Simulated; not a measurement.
**Al(111) with 4 layers of random Al-Mo, 2x2: scattering by chemical disorder**

Aim: the residual resistivity of a random alloy, from Al(111) with 4 layers of random Al-Mo, 2x2 and longer regions.

Method: plane-wave DFT, PBE, PAW files; ballistic transport by layer matching (Landauer), zero bias; PAW set soft_1.

Report form: the programs' logs are mostly left out.

**1. The starting structure**

The cell holds 40 atoms: 32 Al and 8 Mo. Cell: a = 5.725 Å, b = 5.725 Å, c = 23.429 Å, α = 93.5°, β = 86.5°, γ = 120.0°. It derives from Al. Regions: lead, 24 atoms (24 Al); scattering region, 16 atoms (8 Mo and 8 Al). The structure is stacked along c, and the current runs across the ab planes.

**2. With 4 alloy layers**

In 4 layers a share of 0.5 of the sites is given to Mo at random. The layers about the cell's end stay perfect and serve as the lead. Disorder leaves little or no symmetry, which makes such runs dear. Energies from -0.05 to 0.05 eV in steps of 0.05 eV are too few for the program's thermal sum, so it prints no conductance; for a metal the transmission near the Fermi level serves, at a fraction of the cost.

Contents of input.yaml:

```yaml
crystal:
  lattice:
    - [5.7246940741, 0.0, 0.0]
    - [-2.862347037, 4.957730497, 0.0]
    - [1.4311735185, -0.8262884162, 23.3709656917]
  atoms:
    - { symbol: Al, position: [0.9916666667, 0.0083333333, 0.05] }
    - { symbol: Al, position: [0.9916666667, 0.5083333333, 0.05] }
    - { symbol: Al, position: [0.4916666667, 0.0083333333, 0.05] }
    - { symbol: Al, position: [0.4916666667, 0.5083333333, 0.05] }
    - { symbol: Al, position: [0.1416666667, 0.3583333333, 0.15] }
    - { symbol: Al, position: [0.1416666667, 0.8583333333, 0.15] }
    - { symbol: Al, position: [0.6416666667, 0.3583333333, 0.15] }
    - { symbol: Al, position: [0.6416666667, 0.8583333333, 0.15] }
[... 28 atom lines left out ...]
    - { symbol: Al, position: [0.8416666667, 0.1583333333, 0.95] }
    - { symbol: Al, position: [0.8416666667, 0.6583333333, 0.95] }
    - { symbol: Al, position: [0.3416666667, 0.1583333333, 0.95] }
    - { symbol: Al, position: [0.3416666667, 0.6583333333, 0.95] }
kpoints:
  mp_grid: { grid: [5, 5, 1] }
hamiltonian:
  xc: pbe
  pseudopotentials: { kind: paw, paw: { folder: soft_1 } }
scf:
  occupations: { method: fermi_dirac, width: 0.1 }
output:
  transmission:
    leads: [[0, 4]]
    kmesh: [10, 10]
    e_range: [-0.05, 0.05]
    de: 0.05
  write_potential: true
  write_density: true
  volumetric_format: npy
```

Run with:

```console
> dft run input.yaml --threads 4 --pin off --max-ram 15360MiB --backend cpu --events-out ev --progress --plain --runs-dir out
```

It took 6.2 min on 4 threads of Arm Neoverse V1, shared host; peak memory 2.4 GiB; 24 min of CPU time.

Numbers from this step:

* free energy: -56849.5574 eV
* energy at zero smearing: -56849.1802 eV
* Fermi energy: 10.16 eV
* cell area: 28.38 Å²
* transmission per spin nearest the Fermi level: 1.720
* open channels per spin nearest the Fermi level: 5.59
* step of the lead's potential: 36.8 meV

Per spin. Table of transmission, zone mean by energy, zero at the Fermi level:

| energy (eV) | transmission, zone mean |
| --- | --- |
| -0.0500 | 1.66 |
| 0.0000 | 1.72 |
| 0.0500 | 1.79 |

Per spin. Table of open channels, zone mean, lead by energy, zero at the Fermi level:

| energy (eV) | open channels, zone mean, lead |
| --- | --- |
| -0.0500 | 5.29 |
| 0.0000 | 5.59 |
| 0.0500 | 5.59 |

Transmission over k1 and k2. At 0.0000 eV from the Fermi level.

Ten even steps from '_' (0.63) to '@' (2.51):
```
##@@**++**++**__====
--##**====++==--++==
==++####++**##++--::
==##**++%%****##++++
==##**%%##@@##%%**##
==++++##****%%++**##
==::--++##**++####++
--==++--==++====**##
##====__**++**++**@@
%%%%==..**++**..==%%
```
Columns: k1 (b1) from -0.5 to 0.4; rows upwards: k2 (b2) from -0.5 to 0.4.

Open channels over k1 and k2. At 0.0000 eV from the Fermi level.

Values, 10 rows by 10 columns:
```
5.00 6.00 6.00 8.00 6.00 6.00 5.00 3.00 4.00 3.00
4.00 6.00 5.00 7.00 7.00 5.00 6.00 4.00 4.00 4.00
4.00 8.00 7.00 7.00 7.00 7.00 7.00 8.00 4.00 3.00
5.00 6.00 7.00 7.00 6.00 6.00 7.00 7.00 6.00 5.00
4.00 6.00 5.00 7.00 6.00 7.00 6.00 7.00 5.00 6.00
5.00 5.00 6.00 7.00 7.00 6.00 6.00 7.00 7.00 6.00
4.00 3.00 4.00 8.00 7.00 7.00 7.00 7.00 7.00 8.00
4.00 4.00 4.00 4.00 6.00 5.00 7.00 7.00 5.00 6.00
5.00 3.00 4.00 3.00 5.00 6.00 6.00 8.00 6.00 6.00
4.00 5.00 4.00 4.00 5.00 4.00 5.00 4.00 4.00 5.00
```
Columns: k1 (b1) from -0.5 to 0.4; rows upwards: k2 (b2) from -0.5 to 0.4.

Over the solved energies the transmission per spin lies between 1.66 and 1.79, out of 5.49 channels of the lead on average (up to 5.59). The log calls the step of a lead's potential too much.

**3. With 8 alloy layers**

In 8 layers a share of 0.5 of the sites is given to Mo at random. A fresh draw is used; the growth of the resistance with length is what counts.

System of this step: Al(111) with 8 layers of random Al-Mo, 2x2. The cell holds 56 atoms: 40 Al and 16 Mo. Cell: a = 5.725 Å, b = 5.725 Å, c = 32.761 Å, α = 87.5°, β = 92.5°, γ = 120.0°. It derives from Al. Regions: lead, 24 atoms (24 Al); scattering region, 32 atoms (16 Al and 16 Mo). The structure is stacked along c, and the current runs across the ab planes.

Contents of input.yaml:

```yaml
crystal:
  lattice:
    - [5.7246940741, 0.0, 0.0]
    - [-2.862347037, 4.957730497, 0.0]
    - [-1.4311735185, 0.8262884162, 32.7193519684]
  atoms:
    - { symbol: Al, position: [0.005952381, 0.994047619, 0.0357142857] }
    - { symbol: Al, position: [0.005952381, 0.494047619, 0.0357142857] }
    - { symbol: Al, position: [0.505952381, 0.994047619, 0.0357142857] }
    - { symbol: Al, position: [0.505952381, 0.494047619, 0.0357142857] }
    - { symbol: Al, position: [0.1845238095, 0.3154761905, 0.1071428571] }
    - { symbol: Al, position: [0.1845238095, 0.8154761905, 0.1071428571] }
    - { symbol: Al, position: [0.6845238095, 0.3154761905, 0.1071428571] }
    - { symbol: Al, position: [0.6845238095, 0.8154761905, 0.1071428571] }
[... 44 atom lines left out ...]
    - { symbol: Al, position: [0.3273809524, 0.1726190476, 0.9642857143] }
    - { symbol: Al, position: [0.3273809524, 0.6726190476, 0.9642857143] }
    - { symbol: Al, position: [0.8273809524, 0.1726190476, 0.9642857143] }
    - { symbol: Al, position: [0.8273809524, 0.6726190476, 0.9642857143] }
kpoints:
  mp_grid: { grid: [5, 5, 1] }
hamiltonian:
  xc: pbe
  pseudopotentials: { kind: paw, paw: { folder: soft_1 } }
scf:
  occupations: { method: fermi_dirac, width: 0.1 }
output:
  transmission:
    leads: [[0, 4]]
    kmesh: [10, 10]
    e_range: [-0.05, 0.05]
    de: 0.05
  write_potential: true
  write_density: true
  volumetric_format: npy
```

Run time: 10 min. Hardware: 4 threads; peak memory 4.8 GiB; 38 min of CPU time.

This step gave:

| Item | Value |
| --- | --- |
| free energy | -100797.7279 eV |
| energy at zero smearing | -100797.1493 eV |
| Fermi energy | 11.14 eV |
| transmission per spin nearest the Fermi level | 1.038 |
| step of the lead's potential | 30.4 meV |

Per spin. The transmission, zone mean by energy, zero at the Fermi level:

| energy (eV) | transmission, zone mean |
| --- | --- |
| -0.0500 | 1.03 |
| 0.0000 | 1.04 |
| 0.0500 | 1.05 |

Over the solved energies the transmission per spin lies between 1.03 and 1.05, out of 5.53 channels of the lead on average (up to 5.59). The log calls the step of a lead's potential too much.

**4. With 12 alloy layers**

In 12 layers a share of 0.5 of the sites is given to Mo at random. A fresh draw is used; the growth of the resistance with length is what counts.

System of this step: Al(111) with 12 layers of random Al-Mo, 2x2. The cell holds 72 atoms: 48 Al and 24 Mo. Its edges and angles: a = 5.725 Å, b = 5.725 Å, c = 42.068 Å, α = 90.0°, β = 90.0°, γ = 120.0°. It derives from Al. Regions: lead, 24 atoms (24 Al); scattering region, 48 atoms (24 Mo and 24 Al). The structure is stacked along c, and the current runs across the ab planes.

Contents of input.yaml:

```yaml
crystal:
  lattice:
    - [5.7246940741, 0.0, 0.0]
    - [-2.862347037, 4.957730497, 0.0]
    - [0.0, 0.0, 42.0677382451]
  atoms:
    - { symbol: Al, position: [0.0, 0.0, 0.0277777778] }
    - { symbol: Al, position: [0.0, 0.5, 0.0277777778] }
    - { symbol: Al, position: [0.5, 0.0, 0.0277777778] }
    - { symbol: Al, position: [0.5, 0.5, 0.0277777778] }
    - { symbol: Al, position: [0.1666666667, 0.3333333333, 0.0833333333] }
    - { symbol: Al, position: [0.1666666667, 0.8333333333, 0.0833333333] }
    - { symbol: Al, position: [0.6666666667, 0.3333333333, 0.0833333333] }
    - { symbol: Al, position: [0.6666666667, 0.8333333333, 0.0833333333] }
[... 60 atom lines left out ...]
    - { symbol: Al, position: [0.3333333333, 0.1666666667, 0.9722222222] }
    - { symbol: Al, position: [0.3333333333, 0.6666666667, 0.9722222222] }
    - { symbol: Al, position: [0.8333333333, 0.1666666667, 0.9722222222] }
    - { symbol: Al, position: [0.8333333333, 0.6666666667, 0.9722222222] }
kpoints:
  mp_grid: { grid: [5, 5, 1] }
hamiltonian:
  xc: pbe
  pseudopotentials: { kind: paw, paw: { folder: soft_1 } }
scf:
  occupations: { method: fermi_dirac, width: 0.1 }
output:
  transmission:
    leads: [[0, 4]]
    kmesh: [10, 10]
    e_range: [-0.05, 0.05]
    de: 0.05
  write_potential: true
  write_density: true
  volumetric_format: npy
```

Run time: 15 min. Hardware: 4 threads; peak memory 7.9 GiB.

This step gave:

```yaml
free_energy: -144745.3310 eV
energy_at_zero_smearing: -144744.5191 eV
fermi_energy: 11.65 eV
transmission_per_spin_nearest_the_fermi_level: 0.8211
step_of_the_lead_s_potential: 34.4 meV
```

Per spin. The transmission, zone mean by energy, zero at the Fermi level:

| energy (eV) | transmission, zone mean |
| --- | --- |
| -0.0500 | 0.809 |
| 0.0000 | 0.821 |
| 0.0500 | 0.847 |

Over the solved energies the transmission per spin lies between 0.809 and 0.847, out of 5.49 channels of the lead on average (up to 5.59). The log calls the step of a lead's potential too much.

**5. Resistance against length**

This step: plane-wave DFT, PBE, PAW files; ballistic transport by layer matching (Landauer), zero bias; residual resistivity from the slope of the area resistance, atoms on the host's lattice; PAW set soft_1.

Numbers from this step:

- resistivity: 123.6 µΩ cm
- intercept: 0.3837 fΩ m²
- scatter about the fit: 0.1148 fΩ m²

Resistance, by row:

| run | length (Å) | T | channels N | RA (fΩ m²) |
| --- | --- | --- | --- | --- |
| n4 | 9.348 | 1.724 | 5.49 | 1.458 |
| n8 | 18.7 | 1.041 | 5.53 | 2.857 |
| n12 | 28.05 | 0.8257 | 5.49 | 3.769 |

The area resistance by length of the alloy:

| length of the alloy (Å) | area resistance (fΩ m²) |
| --- | --- |
| 9.35 | 1.46 |
| 18.70 | 2.86 |
| 28.05 | 3.77 |

The area resistance goes from 1.5 to 3.8 fΩ m² between 9.3 and 28.0 Å, a slope of 124 µΩ cm.

By hand from the end points: (3.769 − 1.458) fΩ m² / (28.05 − 9.35) Å = 124 µΩ cm, since 1 fΩ m² per Å is 1000 µΩ cm.

**6. What came out**

* resistivity from the slope: 124 µΩ cm
* area resistance over 9.35 Å: 1.46 fΩ m²
* area resistance over 18.7 Å: 2.86 fΩ m²
* area resistance over 28.0 Å: 3.77 fΩ m²

What this shows: The slope gives 124 µΩ cm. The points scatter by 0.11 fΩ m² about the line, with one random draw a length in a 2x2 cell, so the slope is a rough value. Read with a model of isotropic scattering on a spherical Fermi surface and the lead's 1.5×10¹⁵ S/m², this slope means a mean free path near 4.1 Å (a rough figure, since the alloy's own channel count differs); over these lengths the model's slope is within 3 % of its bulk resistivity, though a free path of a few ångströms strains the picture. The atoms sit on the host's lattice, so scattering by size misfit is left out. With 50 % of Mo, whose own structure is another, this is a hypothetical phase. A lead's potential steps by up to 37 meV from period to period, which the log calls too much, so longer leads could move the result.

[Logs are printed without paths, hosts, clocks, repeated set-up lines and the standing remarks that a program may print on its own settings, such as how far it seeks lower states.]

[Hosts, paths, dates, database ids (printed as entryN), source tags and the programs' standing remarks are cut or masked in the printed files.]
